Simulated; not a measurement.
## A low-energy model for TaS2 (1T sheet): bands, U and J

Aim: U, U′ and J for the Ta t2g shell of TaS2 (1T sheet).

Method: non-magnetic PBEsol, then constrained RPA, plane waves, PAW.

### Step 1. The starting structure

The cell holds 3 atoms: 1 Ta and 2 S. Cell: a = 3.328 Å, b = 3.328 Å, c = 29.617 Å, α = 90.0°, β = 90.0°, γ = 120.0°. Vacuum lies along c.

The structure was relaxed with PBEsol. The structure was generated from a model, not taken from a measurement. The runs that relaxed it are not among those shown. The program's search for lower electronic states was switched off, so nothing shows that the state found is the lowest. Spin-orbit coupling is left out unless a step names it. The default PAW set here is soft_2. Its files were made with PBE. The Coulomb interaction is cut off across the vacuum.

### Step 2. PBEsol bands and orbital weights

This step: DFT, PBEsol, plane waves, PAW.

The input, input.yaml:

```yaml
crystal:
  lattice:
    - [0.0, 2.35348225, 2.35348225]
    - [2.35348225, -2.35348225, 0.0]
    - [17.09949059, 17.09949059, -17.09949059]
  atoms:
    - { symbol: Ta, position: [0.0, 0.0, 0.3192165679] }
    - { symbol: S, position: [0.3333333333, 0.6666666667, 0.3709916613] }
    - { symbol: S, position: [0.6666666667, 0.3333333333, 0.2674414745] }
  periodic: [true, true, false]
kpoints:
  mp_grid: { grid: [12, 12, 1] }
  band_path:
    path:
      - [0.0, 0.0, 0.0]
      - [0.5, 0.0, 0.0]
      - [0.33333333, 0.33333333, 0.0]
      - [0.0, 0.0, 0.0]
    npoints: 10
hamiltonian:
  xc: pbesol
scf:
  occupations: { method: gaussian, width: 0.08 }
  n_extra_bands: 19
  max_iter: 150
  lower_state_search: "off"
output:
  eigenvalues: true
  forces: true
  stress: true
  fatbands: true
  write_density: true
  write_potential: true
  elf: true
  volumetric_format: npy
```

Launch:

```sh
dft run input.yaml --threads 4 --pin off --max-ram 14745MiB --backend cpu --events-out ev --progress --plain --runs-dir out
```

Numbers of over 12 decimals in the logs are rounded to 6 here.

Output:

```text
scf.n_extra_bands = 19 over 13 filled bands (N_el = 25.0): the run solves 32 bands
Engine: dft, aarch64-unknown-linux-gnu
Pseudopotentials: kind: paw
Pseudopotential: Ta, paw, valence charge 13, recommended cutoff 420 eV (normal), Ta.paw
Pseudopotential: S, paw, valence charge 6, recommended cutoff 420 eV (normal), S.paw
Functional definition: PBEsol
  exchange = pbesol_x
  correlation = pbesol_c
Crystal: 3 atoms, lattice volume = 284.136 Å³
Basis set: ecut = 420 eV, 5655 PW (Γ), exchange–correlation on 48×48×400 points (8 copies of the dense FFT grid, shifted against one another)
Bands: 32, of which v1, the nominal top of the filled ones, is band 13 counted from 1 (12 counted from 0)
Symmetry: 12 space group operations
Space group: P-3m1 (ITA 164), of the structure as read, at distance tolerance 6.6e-5 Å
k-points: 19 of 144
Non-local potential: Ta, projectors of the file, l = 0: 3, l = 1: 2, l = 2: 2, l = 3: 1
Non-local potential: S, projectors of the file, l = 0: 2, l = 1: 2, l = 2: 2
PAW form: soft (Blöchl's): semilocal exchange-correlation on the pseudo side does not see the compensation charge
PAW frozen core: Ta, regenerated for the run's functional, and the local potential with it (the file was generated under x = pbe(κ = 0.804, μ = 0.219515), c = pbe(β = 0.066725))
PAW frozen core: S, regenerated for the run's functional, and the local potential with it (the file was generated under x = pbe(κ = 0.804, μ = 0.219515), c = pbe(β = 0.066725))
PAW one-centre angular grid: Ta, 590 points (default); XC on 64 Gauss nodes
PAW one-centre angular grid: S, 110 points (default); XC on 64 Gauss nodes
Initial density: superposition of atomic densities (neutral atoms: chi_scale 0, normalization atom), corrected by the library's trained network
Initial wavefunctions: pseudopotential atomic-orbital guess
Functional: x = pbesol(κ = 0.804, μ = 0.123457), c = pbesol(β = 0.046)
SCF iter   1: F=—  HF=-11579.527595 eV  |F-HF|=—  |Δ(HF+E_count)|=         —  Δρ=3.24e-3  dr2=7.05e-2  ethr=1.77e-3  ⟨swp⟩=12.2  Hψ=5189  notcnv=0  defer=143
preconditioner: auto → LDOS  [insulator: Δε(μ)=0.096 eV  Ē_g=13.605 eV  σ=0.080 eV  W_gap=0.57  n_scr=16 (ndim 8)  ℏωp=9.1 eV  f_vac=0.764  D(μ)=1.53/eV (n_scr^D=8)  ε∞_Penn≈1.4  β→1.0]
SCF iter   2: F=—  HF=-11579.519330 eV  |F-HF|=—  |Δ(HF+E_count)|=   8.26e-3  Δρ=1.74e-3  dr2=9.55e-3  ethr=2.82e-4  ⟨swp⟩=3.2  Hψ=1131  notcnv=0  defer=266
SCF iter   3: F=—  HF=-11579.517466 eV  |F-HF|=—  |Δ(HF+E_count)|=   1.86e-3  Δρ=3.86e-4  dr2=6.66e-4  ethr=3.82e-5  ⟨swp⟩=2.7  Hψ=639  notcnv=0  defer=266
SCF iter   4: F=—  HF=-11579.517357 eV  |F-HF|=—  |Δ(HF+E_count)|=   1.09e-4  Δρ=7.26e-5  dr2=4.10e-5  ethr=2.66e-6  ⟨swp⟩=3.3  Hψ=719  notcnv=0  defer=266
SCF iter   5: F=—  HF=-11579.517209 eV  |F-HF|=—  |Δ(HF+E_count)|=   1.48e-4  Δρ=1.87e-5  dr2=1.01e-6  ethr=1.64e-7  ⟨swp⟩=3.0  Hψ=670  notcnv=0  defer=266
iter 6 met the thresholds in force, and the SCF goes on: an eigenvalue changes by 17.10 meV, over its tolerance of 10.00 meV (output.eigenvalues, Limitations)
SCF iter   6: F=-11579.517211 eV  HF=-11579.517210 eV  |F-HF|=3.47e-7  |Δ(HF+E_count)|=   1.47e-6  Δρ=4.92e-6  dr2=6.92e-8  ethr=4.00e-10  ⟨swp⟩=34.1  Hψ=8768  notcnv=0
SCF iter   7: F=-11579.517211 eV  HF=-11579.517211 eV  |F-HF|=2.56e-8  |Δ(HF+E_count)|=   3.50e-7  Δρ=6.79e-7  dr2=9.20e-10  ethr=2.77e-10  ⟨swp⟩=18.6  Hψ=4858  notcnv=0
SCF 1 converged in 7 iterations: F = -11579.517211 eV  dr2 = 9.20e-10
  greatest PAW one-centre occupation: 1.000 electrons in one spin orbital (limit 2), on the Ta atom at site 0 (counted from 0), in its partial waves of l = 0
NSCF: frozen V_eff on 31 k-points
SCF converged after 7 iterations
an eigenvalue changed by more than its tolerance at an iteration that met the thresholds in force, so the SCF went on 1 time: the last check found none over its tolerance
Free energy (F): -11579.517211 eV
Harris-Foulkes:  -11579.517211 eV  (|F-HF|=2.56e-8)
Internal energy: -11579.511857 eV  (E = F + TS)
E sigma→0 (E₀):  -11579.514534 eV
Entropy (-TS):   -0.005353 eV (-1.784 meV/atom)
Fermi energy:    -5.055800 eV
--- Per-component energies (eV) ---
  E_band       = -577.173799
  E_kinetic    = 580.184877
  E_local      = -36562.596017  (includes V_loc(G=0)·N_el)
  E_nonlocal   = 74.287376
  E_hartree    = 17917.613257
  E_xc         = -409.614148
  E_vxc        = -378.976242  (∫ρ·V_xc dr)
  E_paw        = -9440.922847  (= ΣΔE_a)
  E_vpaw       = -125.299988  (= ΣTr[D̂ρ^β])
  E_aug_tail   = 0.000145  (compensation charges beyond the density's cutoff)
  E_ewald      = 16261.197954
  E_core_change = 0.337545  (= ΣΔE_core)
  E_smearing   = -0.005353  (= −TS)
  E_closure    = 0.000000  (closes the sum)
  Σ components = -11579.517211   (vs F -11579.517211, Δ=0.00e0)
--- Forces (eV/Å), atoms counted from 1 ---
  atom   1  Ta     0.00000000     0.00000000     0.00000000
  atom   2  S     -0.01488966    -0.01488966     0.01488966
  atom   3  S      0.01488966     0.01488966    -0.01488966
  max |Σ_I F_I| component: 3.47e-18 eV/Å
--- 2D stress c σ (N/m, compression-positive) ---
       -0.028721       0.014361      -0.014361
        0.014361      -0.028721      -0.014361
       -0.014361      -0.014361      -0.028721
  P = ½ c Tr σ = -0.0431 N/m
--- Band table (eV; the first three rows and the last of 19) ---
  k-point 0: bands = [... 9 lower, -7.7553, -5.7159, -5.7159, -4.9449, -4.9449, -4.7359, -0.9848 (-0.9848°), -0.9848 (-0.9848°), ... 15 higher]
  k-point 1: bands = [... 9 lower, -7.4573, -6.5699, -6.1615, -4.9285, -4.4731, -4.3743, -1.3485 (-1.3485°), -1.0197 (-1.0197°), ... 15 higher]
  k-point 2: bands = [... 9 lower, -7.9408, -7.1294, -6.7095, -5.2055, -3.8813, -3.8507, -1.7178, -1.0232 (-1.0232°), ... 15 higher]
  k-point 18: bands = [... 9 lower, -8.7042, -8.7042, -8.5620, -3.5979, -3.4207, -3.4207, -0.6044, -0.6044, ... 15 higher]
  ° read free of the cell's end (the report's vacuum.weakly_bound_levels)
```

Run time: 8 s. Hardware: 4 threads of Arm Neoverse V1, shared host; peak memory 0.65 GiB.

The electronic bands at the labelled points (eV, zero at the Fermi level):

| point | band 9 | band 10 | band 11 | band 12 | band 13 | band 14 | band 15 | band 16 |
| --- | --- | --- | --- | --- | --- | --- | --- | --- |
| Γ | -3.84 | -2.70 | -0.66 | -0.66 | 0.11 | 0.11 | 0.32 | 4.07 |
| halfway | -4.18 | -3.62 | -2.15 | -1.96 | -0.59 | 1.63 | 1.69 | 3.58 |
| M | -4.42 | -3.90 | -2.84 | -1.91 | -1.20 | 2.60 | 3.19 | 4.64 |
| halfway | -4.27 | -3.91 | -3.54 | -2.93 | 0.05 | 2.29 | 2.62 | 3.87 |
| K | -5.37 | -3.65 | -3.65 | -3.51 | 1.46 | 1.64 | 1.64 | 4.45 |
| halfway | -4.61 | -3.37 | -3.23 | -2.06 | 0.28 | 0.76 | 2.42 | 3.38 |
| Γ | -3.84 | -2.70 | -0.66 | -0.66 | 0.11 | 0.11 | 0.32 | 4.07 |

Of the projections kept (Ta 5d, S 3p), the largest for each band there; the rest of the weight can lie on other orbitals:

| point | band 9 | band 10 | band 11 | band 12 | band 13 | band 14 | band 15 | band 16 |
| --- | --- | --- | --- | --- | --- | --- | --- | --- |
| Γ | Ta 5d 0.55 | S 3p 0.99 | S 3p 0.98 | S 3p 0.98 | Ta 5d 0.95 | Ta 5d 0.95 | Ta 5d 0.60 | S 3p 0.53 |
| M | S 3p 0.54 | S 3p 0.55 | S 3p 0.95 | S 3p 0.97 | Ta 5d 0.68 | Ta 5d 0.99 | Ta 5d 0.81 | S 3p 0.17 |
| K | S 3p 0.65 | S 3p 0.68 | S 3p 0.68 | S 3p 0.97 | Ta 5d 0.83 | Ta 5d 0.65 | Ta 5d 0.65 | Ta 5d 0.45 |
| Γ | Ta 5d 0.55 | S 3p 0.99 | S 3p 0.98 | S 3p 0.98 | Ta 5d 0.95 | Ta 5d 0.95 | Ta 5d 0.60 | S 3p 0.53 |

Electrostatic potential energy in the ca plane at fractional y = 0.000, with atoms of Ta within 0.2 Å of it. With pseudopotentials it is smooth inside the atoms' cores, unlike the true potential.

Values in eV, 5 rows by 16 columns, each cell a mean:
```
  0   0   0   0   0   0  -1  -5 -35 -35  -6  -1   0   0   0   0
  0   0   0   0   0   0  -2  -6 -13 -14  -7  -2   0   0   0   0
  0   0   0   0   0   0  -3  -9  -6  -6  -9  -3   0   0   0   0
  0   0   0   0   0   0  -1  -6 -20 -20  -6  -1   0   0   0   0
  0   0   0   0   0   0  -1  -6 -38 -38  -6  -1   0   0   0   0
```
Columns run along c (16.0 Å, from fractional 0.02 to 0.56 of the cell; values clipped at the 3rd and 97th percentile), rows up along a (3.3 Å). Atoms in or near the plane, at fractional coordinates: Ta at (0.32, 0.00).

Valence density in the ca plane at fractional y = 0.000, with atoms of Ta within 0.2 Å of it. It is the smooth field of the valence electrons, not physical close to the nuclei.

Ten steps, logarithmic in the rise over the least value, from '0' (0.0 e/Å³) to '9' (4.3 e/Å³), each cell a mean:
```
00000000000000000012347999853221000000000000
00000000000000000123345898754321000000000000
00000000000000000134444555544432100000000000
00000000000000001234554444455543100000000000
00000000000000001234554433455543100000000000
00000000000000000234554444455442100000000000
00000000000000000123445677644432100000000000
00000000000000000112346999853321000000000000
00000000000000000012347999963211000000000000
```
Columns run along c (16.0 Å, from fractional 0.02 to 0.56 of the cell), rows up along a (3.3 Å). Atoms in or near the plane, at fractional coordinates: Ta at (0.32, 0.00).

### Step 3. Constrained RPA: Ta t2g, bands v1 to c2, 6×6×1 mesh, medium accuracy

Constrained RPA screens the interaction with every transition except those inside the target bands, which a later many-body model would treat itself.

This step: constrained RPA on PBEsol, plane waves, PAW.

input.yaml, the sections that differ from step 2:

```yaml
kpoints:
  mp_grid: { grid: [12, 12, 1] }
output:
  crpa:
    kmesh: [6, 6, 1]
    target_bands: [v1, c2]
    projections: [{ species: Ta, l: d, shell: 5, orbitals: [dxz, dyz, dxy] }]
  local_orbitals:
    kmesh: [12, 12, 1]
    orbitals: [{ species: Ta, l: d, shell: 5, orbitals: [dxz, dyz, dxy] }]
    window: { bands: [v1, c2] }
    seedname: lo
# crystal, hamiltonian, scf: as in step 2
```

Output:

```text
[...]
Crystal: 3 atoms, lattice volume = 284.136 Å³
Basis set: ecut = 420 eV, 5655 PW (Γ)
Bands: 32, of which v1, the nominal top of the filled ones, is band 13 counted from 1 (12 counted from 0)
Symmetry: 12 space group operations
[...]
k-points: 19 of 144
[...]
SCF iter   1: F=—  HF=-11579.527501 eV  |F-HF|=—  |Δ(HF+E_count)|=         —  Δρ=3.24e-3  dr2=6.96e-2  ethr=1.77e-3  ⟨swp⟩=12.1  Hψ=5188  notcnv=0  defer=141
[...]
SCF iter   6: F=-11579.517295 eV  HF=-11579.517295 eV  |F-HF|=1.49e-7  |Δ(HF+E_count)|=   1.68e-6  Δρ=4.77e-6  dr2=6.35e-8  ethr=4.00e-10  ⟨swp⟩=21.6  Hψ=6197  notcnv=0
SCF 1 converged in 6 iterations: F = -11579.517295 eV  dr2 = 6.35e-8
[...]
NSCF: frozen V_eff on 22 k-points
[...]
cRPA screening: q 1/36
cRPA screening: q 2/36
cRPA screening: q 8/36 (q-point 3)
cRPA screening: q 14/36 (q-point 4)
cRPA screening: q 17/36 (q-point 8)
cRPA screening: q 23/36 (q-point 9)
cRPA screening: q 35/36 (q-point 15)
SCF converged after 6 iterations
Free energy (F): -11579.517295 eV
[...]
Internal energy: -11579.511942 eV  (E = F + TS)
E sigma→0 (E₀):  -11579.514618 eV
Entropy (-TS):   -0.005353 eV (-1.784 meV/atom)
Fermi energy:    -5.055767 eV
[...]
--- Band table (eV; the first three rows and the last of 19) ---
  k-point 0: bands = [... 9 lower, -7.7552, -5.7158, -5.7158, -4.9449, -4.9449, -4.7358, -0.9848, -0.9848, ... 15 higher]
  k-point 1: bands = [... 9 lower, -7.4572, -6.5698, -6.1614, -4.9285, -4.4731, -4.3743, -1.3484, -1.0197, ... 15 higher]
  k-point 2: bands = [... 9 lower, -7.9408, -7.1293, -6.7094, -5.2054, -3.8813, -3.8506, -1.7176, -1.0232, ... 15 higher]
  k-point 18: bands = [... 9 lower, -8.7041, -8.7041, -8.5619, -3.5979, -3.4207, -3.4207, -0.6044, -0.6044, ... 15 higher]
  the weakly bound empty levels are not read free of the cell's end (no_gap_told)
--- cRPA (band scheme, projected local orbitals): target bands 13..15 (1-based), 3 Wannier function(s), 6×6×1 mesh, 30 bands' worth read of 35 solved, ecut_chi 136.0 eV, v(q+G=0) probe_charge, pair densities all_electron ---
  χ-basis size per q: N_G = 1007..1053
  window electrons = 1.0000, filled by tetrahedron_uncorrected; constrained ε̄⁻¹(q = 0, 0) head = 0.422536; min gauge Gram eig = 0.4868
  Kanamori averages over each shell's own Wannier functions (sites counted from 0, functions from 1):
    Site 0, 5D, 3 of 5 d orbitals (Wannier functions 1, 2, 3; wannier90's mr 2, 3, 5):
      screened: U = 1.9695 eV, U' = 1.5257 eV, J = 0.2001 eV
      screened, to within: U = 2.6e-3 eV, U' = 2.6e-3 eV, J = 3.7e-4 eV
      bare: V = 8.6930 eV, V' = 8.0001 eV, J = 0.2870 eV
  Hermiticity witness max|P − P†| over intra, direct and exchange elements: 7.99e-15 eV (screened), 2.98e-17 eV (bare)
  Reality witness max|Im| over intra, direct and exchange elements: 3.44e-17 eV (screened), 3.17e-17 eV (bare)
```

Run time: 64 s. Hardware: 4 threads; peak memory 1.6 GiB.

Numbers from this step:

```
U                                                 : 1.969 eV
U prime (inter-orbital)                           : 1.526 eV
J                                                 : 0.2001 eV
bare V                                            : 8.693 eV
bare J                                            : 0.2870 eV
stated bound on U                                 : 0.002564 eV
U over bare V                                     : 0.2266
electrons in the window                           : 1
head of the constrained inverse dielectric matrix : 0.4225
least eigenvalue of the projection's overlap      : 0.4868
target functions                                  : 3
bands in the sums                                 : 30
r.m.s. miss of the model bands                    : 0.01143 eV
width of the target bands                         : 4.381 eV
weight of the projected orbitals in the window    : 0.7209
```

On the Ta t2g shell, screening brings the on-site interaction from 8.7 eV down to U = 1.97 eV.

Kanamori averages over each shell's functions. Crpa shells, by row:

| site | element | shell | orbitals | U (eV) | U' (eV) | J (eV) | bare V (eV) | bare V' (eV) | bare J (eV) | bound on U (eV) |
| --- | --- | --- | --- | --- | --- | --- | --- | --- | --- | --- |
| 1 | Ta | 5D | 3 | 1.969 | 1.526 | 0.2001 | 8.693 | 8 | 0.287 | 0.002564 |

Density-density elements U_iijj, eV. U matrix, by row:

| orbital | Ta1 dxz | Ta1 dyz | Ta1 dxy |
| --- | --- | --- | --- |
| Ta1 dxz | 1.969 | 1.526 | 1.526 |
| Ta1 dyz | 1.526 | 1.969 | 1.526 |
| Ta1 dxy | 1.526 | 1.526 | 1.969 |

Exchange elements U_ijji, eV. J matrix, by row:

| orbital | Ta1 dxz | Ta1 dyz | Ta1 dxy |
| --- | --- | --- | --- |
| Ta1 dxz | - | 0.2 | 0.2 |
| Ta1 dyz | 0.2 | - | 0.2 |
| Ta1 dxy | 0.2 | 0.2 | - |

Projected local orbitals of the target window. Electronic bands along the path, in eV, zero at the Fermi level; # counts the bands kept:

| point | #1 | #2 | #3 |
| --- | --- | --- | --- |
| Γ | 0.11 | 0.11 | 0.32 |
| halfway | -0.59 | 1.63 | 1.69 |
| M | -1.20 | 2.60 | 3.19 |
| halfway | 0.05 | 2.29 | 2.62 |
| K | 1.46 | 1.64 | 1.64 |
| halfway | 0.28 | 0.76 | 2.42 |
| Γ | 0.11 | 0.11 | 0.32 |

The same for Kohn-Sham, solved directly:

| point | #1 | #2 | #3 |
| --- | --- | --- | --- |
| Γ | 0.11 | 0.11 | 0.32 |
| M | -1.20 | 2.60 | 3.19 |
| K | 1.46 | 1.64 | 1.64 |
| Γ | 0.11 | 0.11 | 0.32 |

The first set of electronic bands as a text plot (rows in eV):

```
    3.1 |                 ******
    2.9 |                       **             ***
    2.7 |               **        *          **   **
    2.5 |                 ******   *
    2.4 |               **      *****               **
    2.2 |             **            **     **
    2.0 |           **               ***              ***
    1.8 |                               *
    1.6 |         **                     **
    1.5 |       **                       ****            **
    1.3 |       **                      *  **
    1.1 |     **                             **            **
    0.9 |                             **     *****
    0.7 |   **                                 ************
    0.5 |                            *            **       *****
    0.4 |***                        *               **       ****
    0.2 |*****                                        ***********
    0.0 |     **                   *
   -0.2 |                         *
   -0.4 |       **
   -0.6 |         **            **
   -0.7 |           **         *
   -0.9 |             **
   -1.1 |               *******
         Γ                   M           K                      Γ
```

Onsite levels, by row:

| orbital | level less Fermi level (eV) |
| --- | --- |
| Ta1 dxz | 1.261 |
| Ta1 dyz | 1.261 |
| Ta1 dxy | 1.261 |

Largest distinct elements between sites. Hoppings, by row:

| from | to | cell | distance (Å) | t (eV) |
| --- | --- | --- | --- | --- |
| Ta1 dxy | Ta1 dxy | 0 -1 0 | 3.328 | -0.7746 |
| Ta1 dxz | Ta1 dxz | 0 1 0 | 3.328 | 0.1761 |
| Ta1 dxy | Ta1 dxy | 0 -3 0 | 9.985 | -0.064 |
| Ta1 dxz | Ta1 dyz | 0 1 0 | 3.328 | 0.049 |
| Ta1 dxz | Ta1 dyz | 2 1 0 | 5.765 | -0.0429 |
| Ta1 dyz | Ta1 dxz | -2 1 0 | 8.806 | 0.0327 |
| Ta1 dxz | Ta1 dyz | -1 0 0 | 3.328 | -0.0298 |
| Ta1 dyz | Ta1 dxz | 0 -2 0 | 6.657 | -0.0228 |
| Ta1 dyz | Ta1 dyz | 1 2 0 | 5.765 | 0.0205 |
| Ta1 dxz | Ta1 dxz | -4 -4 0 | 13.31 | -0.0179 |
| Ta1 dxz | Ta1 dxz | -5 -5 0 | 16.64 | -0.0167 |
| Ta1 dxy | Ta1 dxy | 0 2 0 | 6.657 | -0.0159 |

(Part 1 of 2 ends here.)

[Paths, hosts, dates, memory and timing lines, banners, echoed tables and standing remarks are left out of the program output.]

[Logs are printed without paths, hosts, clocks, repeated set-up lines and the standing remarks that a program may print on its own settings, such as how far it seeks lower states.]

[Runs of the session that timed out or met a known fault of the program may be left out.]

[Hosts, paths, dates, database ids (printed as entryN), source tags and the programs' standing remarks are cut or masked in the printed files.]
